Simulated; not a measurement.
# Stack of honeycomb ZnO under 2H-WS2, shifted by two thirds of the diagonal in a perpendicular field

What dipole does a perpendicular field induce in the stack of honeycomb ZnO under 2H-WS2, shifted by two thirds of the diagonal, and does the gap follow? A positive field points along +c.

Main program and level: unnamed code; plane-wave DFT, PBE-D3(BJ), built-in PAW.

**1. Starting point**

The cell holds 5 atoms: 1 O, 1 Zn, 2 S and 1 W. Its edges and angles: a = 3.235 Å, b = 3.235 Å, c = 43.826 Å, α = 90.0°, β = 90.0°, γ = 120.0°. Regions: layer 1: honeycomb ZnO, 2 atoms (1 O and 1 Zn); layer 2: 2H-WS2, 3 atoms (2 S and 1 W). Vacuum lies along c.

Structure file:

```cif
data_structure
_symmetry_space_group_name_H-M 'P 1'
_symmetry_Int_Tables_number 1
_cell_length_a 3.2350
_cell_length_b 3.2350
_cell_length_c 43.8256
_cell_angle_alpha 90.000
_cell_angle_beta 90.000
_cell_angle_gamma 120.000
_cell_volume 397.20
loop_
_atom_site_label
_atom_site_type_symbol
_atom_site_fract_x
_atom_site_fract_y
_atom_site_fract_z
_atom_site_occupancy
O1 O 0.66667 0.33333 0.42669 1
Zn2 Zn 0.33333 0.66667 0.42669 1
S3 S 0.00000 0.00000 0.49400 1
W4 W 0.66667 0.33333 0.53366 1
S5 S 0.00000 0.00000 0.57331 1
```

**2. Relaxation**

The starting cell is a guess, so the in-plane lattice and the atoms are relaxed first, with the slab cut off from its images along the normal.

The input, input.yaml:

```yaml
crystal:
  lattice:
    - [3.235, 0.0, 0.0]
    - [-1.6175, 2.8015921812, 0.0]
    - [0.0, 0.0, 43.8256202305]
  atoms:
    - { symbol: O, position: [0.6666666667, 0.3333333333, 0.426691052] }
    - { symbol: Zn, position: [0.3333333333, 0.6666666667, 0.426691052] }
    - { symbol: S, position: [0.0, 0.0, 0.4940032767] }
    - { symbol: W, position: [0.6666666667, 0.3333333333, 0.5336561124] }
    - { symbol: S, position: [0.0, 0.0, 0.573308948] }
  periodic: [true, true, false]
kpoints:
  mp_grid: { grid: [12, 12, 1] }
hamiltonian:
  xc: pbe
  dispersion: d3bj
scf:
  occupations: { method: fermi_dirac, width: 0.05 }
  convergence: { dr2_threshold: 1.0e-09 }
relax:
  f_tol: 0.004
  max_steps: 90
  cell: {}
output:
  write_potential: true
  write_density: true
  volumetric_format: npy
```

Run with:

```
dft run input.yaml --threads 2 --pin off --max-ram 4096MiB --backend cpu --events-out ev --progress --plain --runs-dir out
```

Numbers of over 12 decimals in the logs are rounded to 6 here.

Output:

```text
Warning: relax.cell: scf.convergence.dr2_threshold = 1e-9 eV is looser than the 1.85321774257e-10 eV advised for a relaxation that steers and ends on the stress (1e-10 eV for each atom of the cell: 5, times the square of relax.cell.stress_2d_tol = 0.05 N/m over 16.4 Å (the atoms' height at the walk's start and 5 Å past either face), 3.044e-2 GPa, over a crystal's default 0.05). What an SCF threshold leaves in a stress goes as its square root, and in the free energy as the threshold itself, and one threshold admits the most on a small cell: [figures from the program's tests cut] Set scf.convergence.dr2_threshold to 1.85321774257e-10 eV or tighter. [rest of the remark cut]
Engine: dft, aarch64-unknown-linux-gnu
Pseudopotentials: kind: paw
Pseudopotential: O, paw, valence charge 6, recommended cutoff 420 eV (normal), O.paw
Pseudopotential: Zn, paw, valence charge 12, recommended cutoff 420 eV (normal), Zn.paw
Pseudopotential: S, paw, valence charge 6, recommended cutoff 420 eV (normal), S.paw
Pseudopotential: W, paw, valence charge 14, recommended cutoff 420 eV (normal), W.paw
Functional definition: PBE
  parameter kappa = 0.804
  parameter beta = 0.066725
  exchange = pbe_x(kappa = kappa, mu = beta*pi^2/3)
  correlation = pbe_c(beta = beta)
Crystal: 5 atoms, lattice volume = 397.198 Å³
Basis set: ecut = 420 eV, 7911 PW (Γ), exchange–correlation on 48×48×600 points (8 copies of the dense FFT grid, shifted against one another)
Bands: 27, of which v1, the nominal top of the filled ones, is band 22 counted from 1 (21 counted from 0)
Symmetry: 6 space group operations
Space group: P3m1 (ITA 156), of the structure as read, at distance tolerance 7.4e-5 Å
k-points: 19 of 144 (time reversal used)
Non-local potential: O, projectors of the file, l = 0: 2, l = 1: 2, l = 2: 1
Non-local potential: Zn, projectors of the file, l = 0: 2, l = 1: 2, l = 2: 3, l = 3: 1
Non-local potential: S, projectors of the file, l = 0: 2, l = 1: 2, l = 2: 2
Non-local potential: W, projectors of the file, l = 0: 3, l = 1: 2, l = 2: 2, l = 3: 1
PAW form: soft (Blöchl's): semilocal exchange-correlation on the pseudo side does not see the compensation charge
PAW one-centre angular grid: O, 110 points (default); XC on 64 Gauss nodes
PAW one-centre angular grid: Zn, 590 points (default); XC on 64 Gauss nodes
PAW one-centre angular grid: S, 110 points (default); XC on 64 Gauss nodes
PAW one-centre angular grid: W, 590 points (default); XC on 64 Gauss nodes
Initial density: superposition of atomic densities (neutral atoms: chi_scale 0, normalization atom), corrected by the library's trained network
Initial wavefunctions: pseudopotential atomic-orbital guess
Functional: x = pbe(κ = 0.804, μ = 0.219515), c = pbe(β = 0.066725)
SCF iter   1: F=—  HF=-16078.499701 eV  |F-HF|=—  |Δ(HF+E_count)|=         —  Δρ=2.33e-3  dr2=2.87e-2  ethr=1.77e-3  ⟨swp⟩=14.5  Hψ=4104  notcnv=0
preconditioner: auto → Resta (q_TF=auto, 1.891 Å⁻¹)  ε∞=2.7  [insulator: Δε(μ)=1.438 eV  Ē_g=8.512 eV  σ=0.050 eV  W_gap=1.00  n_scr=26 (ndim 8)  ℏωp=11.2 eV  f_vac=0.767  D(μ)=0.00/eV (n_scr^D=0)  ε∞_Penn≈2.7  vacuum switching on, ρ_ref=5.3e-3 e/Å³]
SCF iter   2: F=—  HF=-16078.501489 eV  |F-HF|=—  |Δ(HF+E_count)|=   1.79e-3  Δρ=1.23e-3  dr2=5.49e-3  ethr=6.53e-5  ⟨swp⟩=4.0  Hψ=1473  notcnv=0  defer=4
SCF iter   3: F=—  HF=-16078.503443 eV  |F-HF|=—  |Δ(HF+E_count)|=   1.95e-3  Δρ=7.70e-4  dr2=3.41e-3  ethr=1.25e-5  ⟨swp⟩=2.9  Hψ=1060  notcnv=0  defer=4
SCF iter   4: F=—  HF=-16078.503329 eV  |F-HF|=—  |Δ(HF+E_count)|=   1.14e-4  Δρ=3.02e-4  dr2=9.64e-4  ethr=7.75e-6  ⟨swp⟩=2.7  Hψ=995  notcnv=0  defer=4
SCF iter   5: F=—  HF=-16078.503254 eV  |F-HF|=—  |Δ(HF+E_count)|=   7.51e-5  Δρ=1.29e-4  dr2=5.41e-5  ethr=2.19e-6  ⟨swp⟩=2.6  Hψ=833  notcnv=0  defer=4
SCF iter   6: F=—  HF=-16078.503343 eV  |F-HF|=—  |Δ(HF+E_count)|=   8.88e-5  Δρ=4.39e-5  dr2=1.02e-5  ethr=1.23e-7  ⟨swp⟩=3.3  Hψ=1151  notcnv=0  defer=4
SCF iter   7: F=—  HF=-16078.503346 eV  |F-HF|=—  |Δ(HF+E_count)|=   2.66e-6  Δρ=2.82e-5  dr2=1.88e-5  ethr=2.32e-8  ⟨swp⟩=2.7  Hψ=980  notcnv=0  defer=4
SCF iter   8: F=—  HF=-16078.503346 eV  |F-HF|=—  |Δ(HF+E_count)|=   2.62e-7  Δρ=1.21e-5  dr2=1.29e-6  ethr=2.32e-8  ⟨swp⟩=2.6  Hψ=763  notcnv=0  defer=4
SCF iter   9: F=—  HF=-16078.503199 eV  |F-HF|=—  |Δ(HF+E_count)|=   1.47e-4  Δρ=5.55e-6  dr2=1.17e-7  ethr=2.94e-9  ⟨swp⟩=2.9  Hψ=1017  notcnv=0  defer=4
SCF iter  10: F=—  HF=-16078.503199 eV  |F-HF|=—  |Δ(HF+E_count)|=   1.24e-7  Δρ=1.57e-6  dr2=1.04e-8  ethr=2.66e-10  ⟨swp⟩=3.0  Hψ=1011  notcnv=0  defer=4
SCF iter  11: F=-16078.503199 eV  HF=-16078.503199 eV  |F-HF|=8.80e-10  |Δ(HF+E_count)|=   3.59e-8  Δρ=3.85e-7  dr2=6.01e-10  ethr=2.27e-12  ⟨swp⟩=10.6  Hψ=5179  notcnv=0
SCF 1 converged in 11 iterations: F = -16078.503199 eV  dr2 = 6.01e-10
  greatest PAW one-centre occupation: 1.000 electrons in one spin orbital (limit 2), on the W atom at site 3 (counted from 0), in its partial waves of l = 0
relax step   1: F+E_penalty+E_count = -16078.50319904 eV  Δ(F+E_penalty+E_count) = +0.000e0 eV  max|allowed force component| = 2.865e0 eV/Å  Δτ_max = 0.0000 Å  P = -7.423 N/m  Ω = 397.198 Å³  fix = [c, alpha, beta]  reactions: c -0.000 N/m  (11 SCF iters, accepted)
Crystal: 5 atoms, lattice volume = 394.872 Å³
Basis set: ecut = 420 eV, 7875 PW (Γ), exchange–correlation on 48×48×600 points (8 copies of the dense FFT grid, shifted against one another)
Initial density: handed on by an earlier stage of this run
Initial wavefunctions: those handed on with the density
iter 1 solved again at ethr=4.03e-4 eV; its pass at ethr=3.10e-3 eV (dr2=1.77e-1 eV) is discarded
SCF iter   1: F=—  HF=-16079.140385 eV  |F-HF|=—  |Δ(HF+E_count)|=         —  Δρ=6.18e-3  dr2=2.36e-1  ethr=4.03e-4  ⟨swp⟩=2.2  Hψ=4234  notcnv=0
eigensolver tolerance schedule calibrated: the retry pair's looser diagonalisation under-reported the residual by θ = 0.25 (0.28/decade); ethr = c·dr2/N_el runs at the constant in force after the calibration composes with the one it found (an armed cap, an earlier calibration), c = 1.3e-2
preconditioner: auto → Resta (q_TF=auto, 1.893 Å⁻¹)  ε∞=2.6  [insulator: Δε(μ)=0.798 eV  Ē_g=8.802 eV  σ=0.050 eV  W_gap=1.00  n_scr=26 (ndim 8)  ℏωp=11.2 eV  f_vac=0.772  D(μ)=0.00/eV (n_scr^D=0)  ε∞_Penn≈2.6  vacuum switching on, ρ_ref=5.6e-3 e/Å³]
SCF iter   2: F=—  HF=-16079.108746 eV  |F-HF|=—  |Δ(HF+E_count)|=   3.16e-2  Δρ=3.31e-3  dr2=9.06e-2  ethr=6.81e-5  ⟨swp⟩=3.9  Hψ=1429  notcnv=0
[...]
SCF iter   9: F=—  HF=-16079.098425 eV  |F-HF|=—  |Δ(HF+E_count)|=   1.41e-4  Δρ=5.50e-6  dr2=1.17e-7  ethr=7.18e-9  ⟨swp⟩=3.3  Hψ=1018  notcnv=0  defer=3
SCF iter  10: F=—  HF=-16079.098425 eV  |F-HF|=—  |Δ(HF+E_count)|=   1.14e-7  Δρ=4.38e-6  dr2=4.85e-8  ethr=2.66e-10  ⟨swp⟩=3.3  Hψ=1199  notcnv=0  defer=3
SCF iter  11: F=—  HF=-16079.098425 eV  |F-HF|=—  |Δ(HF+E_count)|=   1.92e-9  Δρ=1.00e-6  dr2=3.08e-9  ethr=1.10e-10  ⟨swp⟩=2.7  Hψ=914  notcnv=0  defer=4
SCF iter  12: F=-16079.098425 eV  HF=-16079.098425 eV  |F-HF|=7.53e-10  |Δ(HF+E_count)|=   6.30e-9  Δρ=2.97e-7  dr2=2.59e-10  ethr=2.27e-12  ⟨swp⟩=13.2  Hψ=4819  notcnv=0
SCF 3 converged in 12 iterations: F = -16079.098425 eV  dr2 = 2.59e-10
relax step   3: F+E_penalty+E_count = -16079.09842486 eV  Δ(F+E_penalty+E_count) = -7.339e-3 eV  max|allowed force component| = 1.047e-1 eV/Å  Δτ_max = 0.1907 Å  P = -0.271 N/m  Ω = 392.209 Å³  energy of the carried Pulay correction = +1.262e-3 eV  fix = [c, alpha, beta]  reactions: c -0.000 N/m  (12 SCF iters, accepted)
[...]
relax step   4: F+E_penalty+E_count = -16079.10422568 eV  Δ(F+E_penalty+E_count) = -5.801e-3 eV  max|allowed force component| = 3.489e-2 eV/Å  Δτ_max = 0.1147 Å  P = -0.379 N/m  Ω = 392.174 Å³  energy of the carried Pulay correction = +1.271e-3 eV  fix = [c, alpha, beta]  reactions: c -0.000 N/m  (12 SCF iters, accepted)
[...]
relax step   5: F+E_penalty+E_count = -16079.10496893 eV  Δ(F+E_penalty+E_count) = -7.433e-4 eV  max|allowed force component| = 1.282e-2 eV/Å  Δτ_max = 0.0215 Å  P = -0.041 N/m  Ω = 391.618 Å³  energy of the carried Pulay correction = +1.413e-3 eV  fix = [c, alpha, beta]  reactions: c -0.000 N/m  (10 SCF iters, accepted)
[...]
relax step   6: F+E_penalty+E_count = -16079.10504544 eV  Δ(F+E_penalty+E_count) = -7.651e-5 eV  max|allowed force component| = 5.444e-3 eV/Å  Δτ_max = 0.0068 Å  P = +0.012 N/m  Ω = 391.442 Å³  energy of the carried Pulay correction = +1.458e-3 eV  fix = [c, alpha, beta]  reactions: c +0.000 N/m  (9 SCF iters, accepted)
[...]
relax step   7: F+E_penalty+E_count = -16079.10503553 eV  Δ(F+E_penalty+E_count) = +9.912e-6 eV  max|allowed force component| = 2.383e-4 eV/Å  Δτ_max = 0.0007 Å  P = -0.001 N/m  Ω = 391.491 Å³  energy of the carried Pulay correction = +1.445e-3 eV  fix = [c, alpha, beta]  reactions: c -0.000 N/m  (6 SCF iters, accepted)
Initial wavefunctions: pseudopotential atomic-orbital guess (no wavefunctions were taken with the density)
iter 1 solved again at ethr=1.91e-7 eV; its pass at ethr=3.10e-3 eV (dr2=8.40e-5 eV) is discarded
SCF iter   1: F=—  HF=-16079.103733 eV  |F-HF|=—  |Δ(HF+E_count)|=         —  Δρ=2.90e-5  dr2=5.18e-7  ethr=1.91e-7  ⟨swp⟩=6.5  Hψ=7064  notcnv=0
preconditioner: auto → Resta (q_TF=auto, 1.895 Å⁻¹)  ε∞=2.6  [insulator: Δε(μ)=0.876 eV  Ē_g=8.823 eV  σ=0.050 eV  W_gap=1.00  n_scr=26 (ndim 8)  ℏωp=11.3 eV  f_vac=0.775  D(μ)=0.00/eV (n_scr^D=0)  ε∞_Penn≈2.6  vacuum switching on, ρ_ref=5.6e-3 e/Å³]
SCF iter   2: F=—  HF=-16079.103718 eV  |F-HF|=—  |Δ(HF+E_count)|=   1.54e-5  Δρ=1.71e-5  dr2=4.07e-7  ethr=1.18e-9  ⟨swp⟩=4.4  Hψ=1528  notcnv=0
SCF iter   3: F=—  HF=-16079.103718 eV  |F-HF|=—  |Δ(HF+E_count)|=   1.59e-7  Δρ=7.33e-6  dr2=5.92e-8  ethr=9.25e-10  ⟨swp⟩=2.5  Hψ=874  notcnv=0
SCF iter   4: F=—  HF=-16079.103718 eV  |F-HF|=—  |Δ(HF+E_count)|=   1.98e-8  Δρ=6.89e-7  dr2=4.64e-9  ethr=1.35e-10  ⟨swp⟩=3.6  Hψ=1192  notcnv=0
SCF iter   5: F=—  HF=-16079.103718 eV  |F-HF|=—  |Δ(HF+E_count)|=  1.51e-10  Δρ=4.34e-7  dr2=1.92e-9  ethr=2.27e-12  ⟨swp⟩=17.7  Hψ=5319  notcnv=0
SCF iter   6: F=-16079.103718 eV  HF=-16079.103718 eV  |F-HF|=1.67e-10  |Δ(HF+E_count)|=  1.47e-10  Δρ=2.29e-7  dr2=9.67e-11  ethr=2.27e-12  ⟨swp⟩=10.5  Hψ=3659  notcnv=0
SCF 8 converged in 6 iterations: F = -16079.103718 eV  dr2 = 9.67e-11
relax step   8: F+E_penalty+E_count = -16079.10371810 eV  Δ(F+E_penalty+E_count) = +1.317e-3 eV  max|allowed force component| = 2.473e-4 eV/Å  Δτ_max = 0.0000 Å  P = -0.024 N/m  Ω = 391.491 Å³  fix = [c, alpha, beta]  reactions: c -0.000 N/m  stress off target by 2.44e-2 N/m on what of the cell is left free  SCF on the basis re-selected at this cell (its energy is not comparable with the rows above)  (6 SCF iters)
basis re-selected at this cell: Δ(F+E_penalty+E_count) = +1.317e-3 eV, ΔP = -0.023 N/m vs the last step (what re-selecting the basis moved, of the pressure what is left beyond the Pulay correction that the steps carried, after the strain that the cell walked since its last selection, with what the two solves' SCF thresholds leave and, on support functions, any second-order correction that the steps lacked; it is no m [...]
WARN: The output density's exchange-correlation potential varies sharply where the density is thin. Do not read a vacuum level from v_tot or v_xc, or from such a field of the output density. On a cell that repeats whose density bears no net charge and no dipole along the vacuum's axis use v_es (v_loc + v_h of the components); under efield.dipole_correction with no amplitude use v_es + v_field, which holds any externa [...]
SCF converged after 6 iterations
Free energy (F): -16079.103718 eV
Harris-Foulkes:  -16079.103718 eV  (|F-HF|=1.67e-10)
Internal energy: -16079.103713 eV  (E = F + TS)
E sigma→0 (E₀):  -16079.103716 eV
Entropy (-TS):   -0.000005 eV (-0.001 meV/atom)
Fermi energy:    -4.578894 eV
--- Per-component energies (eV) ---
  E_band       = -818.193945
  E_kinetic    = 970.523647
  E_local      = -164227.814452  (includes V_loc(G=0)·N_el)
  E_nonlocal   = 723.168711
  E_hartree    = 81422.949605
  E_xc         = -671.577105
  E_vxc        = -559.095607  (∫ρ·V_xc dr)
  E_paw        = -11751.171431  (= ΣΔE_a)
  E_vpaw       = -570.878203  (= ΣTr[D̂ρ^β])
  E_aug_tail   = 0.002052  (compensation charges beyond the density's cutoff)
  E_ewald      = 77456.151642
  E_disp       = -1.336381  (pairwise vdW)
  E_smearing   = -0.000005  (= −TS)
  E_closure    = -0.000000  (closes the sum)
  Σ components = -16079.103718   (vs F -16079.103718, Δ=0.00e0)
--- Forces (eV/Å), atoms counted from 1 ---
  atom   1  O      0.00000000     0.00000000    -0.00000632
  atom   2  Zn    -0.00000000    -0.00000000    -0.00008906
  atom   3  S     -0.00000000    -0.00000000    -0.00006644
  atom   4  W      0.00000000     0.00000000     0.00024760
  atom   5  S      0.00000000    -0.00000000    -0.00008448
  max |Σ_I F_I| component: 1.30e-6 eV/Å
--- 2D stress c σ (N/m, compression-positive) ---
       -0.024386       0.000000      -0.000000
        0.000000      -0.024386       0.000000
       -0.000000       0.000000      -0.000000
  P = ½ c Tr σ = -0.0244 N/m
--- Band table (eV; the first three rows and the last of 19) ---
  k-point 0: bands = [... 18 lower, -7.2674, -5.7136, -5.0217, -5.0217, -3.0224, -3.0224, -2.8301, -2.8301, ... 1 higher]
  k-point 1: bands = [... 18 lower, -7.0398, -5.8239, -5.3466, -5.1526, -3.1719, -3.0968, -2.9315, -2.8105, ... 1 higher]
  k-point 2: bands = [... 18 lower, -6.9571, -6.2819, -5.9692, -5.5094, -3.4443, -3.1492, -3.1074, -2.3236, ... 1 higher]
  k-point 18: bands = [... 18 lower, -8.8964, -8.0647, -5.9698, -5.8509, -4.1459, -2.5416, -1.8582, -0.4554, ... 1 higher]
  the weakly bound empty levels are not read free of the cell's end (no_gap_told)
--- Relaxed structure (7 steps of the walk, 7 accepted, 1 SCFs on fresh bases) ---
  F+E_penalty+E_count = -16079.10371810 eV   max|allowed force component| = 2.473e-4 eV/Å   (the final SCF, on the basis selected at the relaxed cell)
  cell:  # Å, volume = 391.4914 Å³
    - [3.211676, 0, 0]
    - [-1.605838, 2.781393, 0]
    - [0, 0, 43.8256202305]
  atoms:
    - { symbol: O, position: [0.666667, 0.333333, 0.428545] }
    - { symbol: Zn, position: [0.333333, 0.666667, 0.429476] }
    - { symbol: S, position: [-2.8125879152070167e-17, -1.4802973661453225e-17, 0.496587] }
    - { symbol: W, position: [0.666667, 0.333333, 0.532101] }
    - { symbol: S, position: [-4.467050939886964e-17, -1.480297366145323e-17, 0.567642] }
```

The job ended after 3.1 min (2 threads of Arm Neoverse N1, shared host; peak memory 0.64 GiB; 6.1 min of CPU time).

The steps of the relaxation:

```csv
step,energy less that of the first step (eV),largest force component (eV/Å),volume (Å³)
1,0.0000,2.8655,397.20
2,-0.5879,0.2577,394.87
3,-0.5952,0.1047,392.21
4,-0.6010,0.0349,392.17
5,-0.6018,0.0128,391.62
6,-0.6018,0.0054,391.44
7,-0.6018,0.0002,391.49
8*,-0.6005,0.0002,391.49
```

Relaxation steps marked * repeat the geometry before them on a plane-wave basis chosen anew for their cell, so energy and pressure can jump there.

The run keeps the 6 symmetry operations that it works with, so distortions that break them were not tested.

```csv
cell as run,before,after,change
a (Å),3.235,3.212,-0.7 %
b (Å),3.235,3.212,-0.7 %
```

The atoms that moved most (Å, along periodic axes as changes of fractional coordinates times the final cell, across vacuum about the mean position):

```csv
atom,dx,dy,dz,length
S5,0.000,0.000,-0.248,0.248
Zn2,0.000,0.000,0.122,0.122
S3,0.000,0.000,0.113,0.113
O1,0.000,0.000,0.081,0.081
W4,0.000,0.000,-0.068,0.068
```

Final coordinates:

```cif
data_structure
_symmetry_space_group_name_H-M 'P 1'
_symmetry_Int_Tables_number 1
_cell_length_a 3.2117
_cell_length_b 3.2117
_cell_length_c 43.8256
_cell_angle_alpha 90.000
_cell_angle_beta 90.000
_cell_angle_gamma 120.000
_cell_volume 391.49
loop_
_atom_site_label
_atom_site_type_symbol
_atom_site_fract_x
_atom_site_fract_y
_atom_site_fract_z
_atom_site_occupancy
O1 O 0.66667 0.33333 0.42854 1
Zn2 Zn 0.33333 0.66667 0.42948 1
S3 S 0.00000 0.00000 0.49659 1
W4 W 0.66667 0.33333 0.53210 1
S5 S 0.00000 0.00000 0.56764 1
```

The lattice constant a goes from 3.235 to 3.212 Å.

(Part 1 of 2 ends here.)

[Logs are printed without paths, hosts, clocks, repeated set-up lines and the standing remarks that a program may print on its own settings, such as how far it seeks lower states.]

[Hosts, paths, dates, database ids (printed as entryN), source tags and the programs' standing remarks are cut or masked in the printed files.]

[Maps of the electrostatic potential energy from the program leave out the sawtooth potential of an applied field or a dipole correction, so their vacuum need not be flat; planar profiles and work functions include it.]
